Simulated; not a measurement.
# LuBi (Fm-3m): coupling and resistivity by level of theory

Wanted: the spread of λ and resistivity of LuBi (Fm-3m) over levels of theory.

Calculated with an electronic-structure code; DFT PBEsol, scalar-relativistic, plane waves, PAW; PAW set soft_1, in the first sound run; inputs show where later runs differ.

## Step 1: The starting structure

It takes space group Fm-3m (No. 225, cubic). Conventional cell: a = 6.204 Å, b = 6.204 Å, c = 6.204 Å, α = 90.00°, β = 90.00°, γ = 90.00°. Nearest to Lu lie 6 Bi at 3.10 Å. Nearest to Bi lie 6 Lu at 3.10 Å. Farther neighbours are not listed.

## Step 2: Relaxing cell and atoms

Lattice constant and positions set the bands and the force constants, so the cell is relaxed first.

input.yaml reads:

```yaml
crystal:
  lattice:
    - [0.0, 3.1019669897, 3.1019669897]
    - [3.1019669897, 0.0, 3.1019669897]
    - [3.1019669897, 3.1019669897, 0.0]
  atoms:
    - { symbol: Lu, position: [0.5, 0.5, 0.5] }
    - { symbol: Bi, position: [0.0, 0.0, 0.0] }
kpoints:
  mp_grid: { grid: [8, 8, 8] }
hamiltonian:
  xc: pbesol
  pseudopotentials: { kind: paw, paw: { folder: soft_1 }, xc_functional: pbe }
scf:
  occupations: { method: gaussian, width: 0.1 }
output:
  forces: true
  stress: true
  eigenvalues: true
relax:
  adjacent_minimum: "off"
  f_tol: 0.005
  max_steps: 80
  cell: { stress_tol: 0.05 }
```

Run with:

```bash
> dft run input.yaml --threads 16 --pin off --max-ram 92160MiB --backend cuda --events-out ev --progress --plain --runs-dir out --max-vram 78GiB
```

Numbers of over 12 decimals in the logs are rounded to 6 here.

Log:

```text
[the first part of the log is left out]
  E_xc         = -356.405749
  E_vxc        = -382.983790  (∫ρ·V_xc dr)
  E_paw        = -17812.993686  (= ΣΔE_a)
  E_vpaw       = -24.651789  (= ΣTr[D̂ρ^β])
  E_aug_tail   = 0.000172  (compensation charges beyond the density's cutoff)
  E_ewald      = -5532.857656
  E_core_change = 1.281679  (= ΣΔE_core)
  E_smearing   = -0.002838  (= −TS)
  E_closure    = 0.000000  (closes the sum)
  Σ components = -26858.077524   (vs F -26858.077524, Δ=0.00e0)
--- Forces (eV/Å), atoms counted from 1 ---
  atom   1  Lu     0.00000000    -0.00000000    -0.00000000
  atom   2  Bi    -0.00000000    -0.00000000     0.00000000
  max |Σ_I F_I| component: 1.58e-28 eV/Å
--- Stress (GPa, compression-positive) ---
       -0.006769      -0.000000      -0.000000
       -0.000000      -0.006769      -0.000000
       -0.000000      -0.000000      -0.006769
  P = ⅓ Tr σ = -0.0068 GPa (-0.068 kbar)
--- Band table (eV; the first three rows and the last of 29) ---
  k-point 0: bands = ["-43.6905", "-14.3302", "-14.3302", "-14.3302", "-9.0203", "-9.0203", "-8.9549", "-8.9549", "-8.9549", "1.2914", "7.5547", "7.5547", "7.5547", "7.5637", "7.5916", "7.5916", "7.5916", "14.0765", "14.0765", "14.0765", "14.2514", "14.2514", "14.2514", "15.1112"]
  k-point 1: bands = ["-43.6904", "-14.3391", "-14.3336", "-14.3336", "-9.0140", "-9.0140", "-8.9534", "-8.9527", "-8.9527", "1.4482", "7.5533", "7.5592", "7.5592", "7.5655", "7.5894", "7.5894", "7.5917", "12.1434", "13.0707", "13.0707", "14.4878", "14.5423", "14.5423", "16.2392"]
  k-point 2: bands = ["-43.6900", "-14.3605", "-14.3419", "-14.3419", "-8.9986", "-8.9986", "-8.9499", "-8.9474", "-8.9474", "1.8729", "7.5523", "7.5699", "7.5708", "7.5708", "7.5844", "7.5844", "7.5921", "10.1677", "12.0803", "12.0803", "14.6091", "15.0132", "15.0132", "17.8902"]
  k-point 28: bands = ["-43.6893", "-14.3631", "-14.3631", "-14.3630", "-9.0187", "-8.9858", "-8.9454", "-8.9454", "-8.9292", "2.6600", "7.5658", "7.5734", "7.5734", "7.5810", "7.5815", "7.5815", "7.5978", "10.2697", "10.2697", "10.3288", "15.4037", "15.4883", "15.4883", "16.7804"]
--- Relaxed structure (4 steps of the walk, 4 accepted, 1 SCFs on fresh bases) ---
  F+E_penalty+E_count = -26858.07752361 eV   max|allowed force component| = 2.524e-28 eV/Å   (the final SCF, on the basis selected at the relaxed cell)
  cell:  # Å, volume = 57.7225 Å³
    - [0, 3.067409, 3.067409]
    - [3.067409, 0, 3.067409]
    - [3.067409, 3.067409, 0]
  atoms:
    - { symbol: Lu, position: [0.500000, 0.500000, 0.500000] }
    - { symbol: Bi, position: [0, 0, 0] }
```

Run time: 4 s. Hardware: 1 × NVIDIA GB200 with 16 threads of Arm Neoverse V2, shared host; peak memory 1.1 GiB; 6.3 s of CPU time.

The steps of the relaxation:

```csv
step,energy less that of the first step (eV),largest force component (eV/Å),pressure (GPa),volume (Å³)
1,0.0000,0.0000,-1.92,59.70
2,-0.0074,0.0000,1.41,56.46
3,-0.0125,0.0000,-0.07,57.79
4,-0.0126,0.0000,0.00,57.72
5,-0.0122,0.0000,-0.01,57.72
```

The log counts 1 steps on a newly chosen plane-wave basis, not all of them marked here; energy and pressure can jump at such steps.

```csv
"conventional cell, symmetrised",before,after,change
a (Å),6.204,6.135,-1.1 %
b (Å),6.204,6.135,-1.1 %
c (Å),6.204,6.135,-1.1 %
volume (Å³/atom),29.85,28.86,-3.3 %
```

Final coordinates:

```
Lu Bi
1.0
     0.00000    3.06741    3.06741
     3.06741    0.00000    3.06741
     3.06741    3.06741    0.00000
Lu Bi
1 1
Direct
  0.50000 0.50000 0.50000
  0.00000 0.00000 0.00000
```

This step gave:

```
pressure          : -0.006769 GPa
volume per atom   : 28.86 Å³/atom
metallic on mesh  : yes
gap on the k-mesh : 0 eV
```

The largest force is now zero by symmetry and the largest stress component 0.0068 GPa.

## Step 3: Tight relaxation (LDA, PAW)

The cell is relaxed at this level, with tight thresholds.

This step: DFT LDA, scalar-relativistic, plane waves, PAW; PAW set soft_1.

input.yaml reads:

```yaml
crystal:
  lattice:
    - [0.0, 3.0674092755, 3.0674092755]
    - [3.0674092755, 0.0, 3.0674092755]
    - [3.0674092755, 3.0674092755, 0.0]
  atoms:
    - { symbol: Lu, position: [0.5, 0.5, 0.5] }
    - { symbol: Bi, position: [0.0, 0.0, 0.0] }
kpoints:
  mp_grid: { grid: [8, 8, 8] }
hamiltonian:
  xc: lda
  pseudopotentials: { kind: paw, paw: { folder: soft_1 }, xc_functional: pbe }
scf:
  occupations: { method: methfessel_paxton, width: 0.2 }
output:
  forces: true
  stress: true
  eigenvalues: true
relax:
  adjacent_minimum: "off"
  f_tol: 0.001
  max_steps: 60
  cell: { stress_tol: 0.01 }
```

Log:

```text
[the first part of the log is left out]
  E_xc         = -357.269888
  E_vxc        = -384.715158  (∫ρ·V_xc dr)
  E_paw        = -17537.099010  (= ΣΔE_a)
  E_vpaw       = -31.904801  (= ΣTr[D̂ρ^β])
  E_aug_tail   = 0.000208  (compensation charges beyond the density's cutoff)
  E_ewald      = -5598.761989
  E_core_change = 2.313449  (= ΣΔE_core)
  E_smearing   = -0.003217  (= −TS)
  E_closure    = 0.000000  (closes the sum)
  Σ components = -26582.895938   (vs F -26582.895938, Δ=0.00e0)
[...]
--- Stress (GPa, compression-positive) ---
       -0.009256      -0.000000      -0.000000
       -0.000000      -0.009256      -0.000000
       -0.000000       0.000000      -0.009256
  P = ⅓ Tr σ = -0.0093 GPa (-0.093 kbar)
--- Band table (eV; the first three rows and the last of 29) ---
[...]
--- Relaxed structure (4 steps of the walk, 4 accepted, 1 SCFs on fresh bases) ---
[...]
cell:  # Å, volume = 55.7080 Å³
    - [0, 3.031302, 3.031302]
    - [3.031302, 0, 3.031302]
    - [3.031302, 3.031302, 0]
  atoms:
    - { symbol: Lu, position: [0.500000, 0.500000, 0.500000] }
    - { symbol: Bi, position: [0, 0, 0] }
```

Run time: 3.4 s. Hardware: 1 × NVIDIA GB200 with 16 threads; peak memory 1.1 GiB; 6.2 s of CPU time.

The steps of the relaxation:

```csv
step,energy less that of the first step (eV),largest force component (eV/Å),pressure (GPa),volume (Å³)
1,0.0000,0.0000,-2.18,57.72
2,-0.0064,0.0000,1.88,54.22
3,-0.0145,0.0000,-0.10,55.79
4,-0.0145,0.0000,0.00,55.71
5,-0.0142,0.0000,-0.01,55.71
```

The log counts 1 steps on a newly chosen plane-wave basis, not all of them marked here; energy and pressure can jump at such steps.

```csv
"conventional cell, symmetrised",before,after,change
a (Å),6.135,6.063,-1.2 %
b (Å),6.135,6.063,-1.2 %
c (Å),6.135,6.063,-1.2 %
volume (Å³/atom),28.86,27.85,-3.5 %
```

Final coordinates:

```xyz
2
Lattice="0.0000 3.0313 3.0313 3.0313 0.0000 3.0313 3.0313 3.0313 0.0000" Properties=species:S:1:pos:R:3 pbc="T T T"
Lu    3.0313    3.0313    3.0313
Bi    0.0000    0.0000    0.0000
```

This step gave:

```yaml
pressure: -0.009256 GPa
volume_per_atom: 27.85 Å³/atom
```

The largest force is now zero by symmetry and the largest stress component 0.0093 GPa, small enough for phonons.

(Continued in part 2 of 4.)

[Logs are printed without paths, hosts, clocks, repeated set-up lines and the standing remarks that a program may print on its own settings, such as how far it seeks lower states.]

[Hosts, paths, dates, database ids (printed as entryN), source tags and the programs' standing remarks are cut or masked in the printed files.]
